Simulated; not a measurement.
Computed results, one entry a study.

## How settings change the result for generalised stacking fault on (111) (shuffle set) of a GaAs-GaSb solid solution (48 atoms)

The cell holds 48 atoms: 24 Ga, 10 Sb and 14 As. Its edges and angles: a = 8.267 Å, b = 7.159 Å, c = 20.600 Å, α = 90.0°, β = 79.4°, γ = 90.0°. It derives from GaAs and GaSb. zinc-blende GaAs (a = 5.8453 A), cell with z along [111], 2 x 1 x 2 periods; the third cell vector is tilted by 0.917 of 1/2[1-10] and lengthened by 0 A, so the cell holds one fault (shuffle set); displaced by a Gaussian of 0.01 A; 10 of 24 As sites given to Sb at random (lattice constant by Vegard's rule between GaAs and GaSb). The structure's axis is c.

| Item | Value |
| --- | --- |
| method | Kohn-Sham DFT, PBE, PAW (set soft_2), plane waves (and 3 further levels or steps) |
| program | unnamed code |
| settings of one run | cutoff 420 eV, 2×2×1 k-mesh, Fermi-Dirac occupations, smearing width 0.025 eV, threads 8, repeats 1×1×1 |
| cost | 6 runs, 7.4 min in all on 8 threads of AMD EPYC 7R13 (Zen 3), shared host (the runs of this entry) |
| notes | At 48 atoms the fastest of the runs at a preset level, support functions low, takes roughly 1.5 times the time of plane waves (whose run also made extra analyses, so the like-for-like ratio is larger), in 12 SCF cycles against 8. The geometry was built by rule, was displaced at random and isn’t relaxed at this level: its force components are 0.49 eV/Å r.m.s. The host structure and its lattice constant were typed by rule, without a check against the phase diagram. Spin–orbit coupling is left out, which matters for the levels of the heavy elements. |
| free energy per atom | -4658.9921 eV/atom |
| density | 5.46 g/cm³ |
| pressure | 3.534 GPa |
| r.m.s. force component | 0.4944 eV/Å |
| wall time of the 6 DFT runs | 7.4 min |

No finished run tests a higher cutoff or a denser k-mesh on its own, so convergence there is open, and in a cell without a clear gap sampling can be the largest error. Of the numerical variants, support functions high (0.018 %) and support functions low (0.11 %) stay within 1 % of the reference; Γ point alone (41 %) lies over 1 %. The change to functional LDA moves the forces by 38 meV/Å r.m.s. (7.6 %).

[Hosts, paths, dates, database ids (printed as entryN), source tags and the programs' standing remarks are cut or masked in the printed files.]
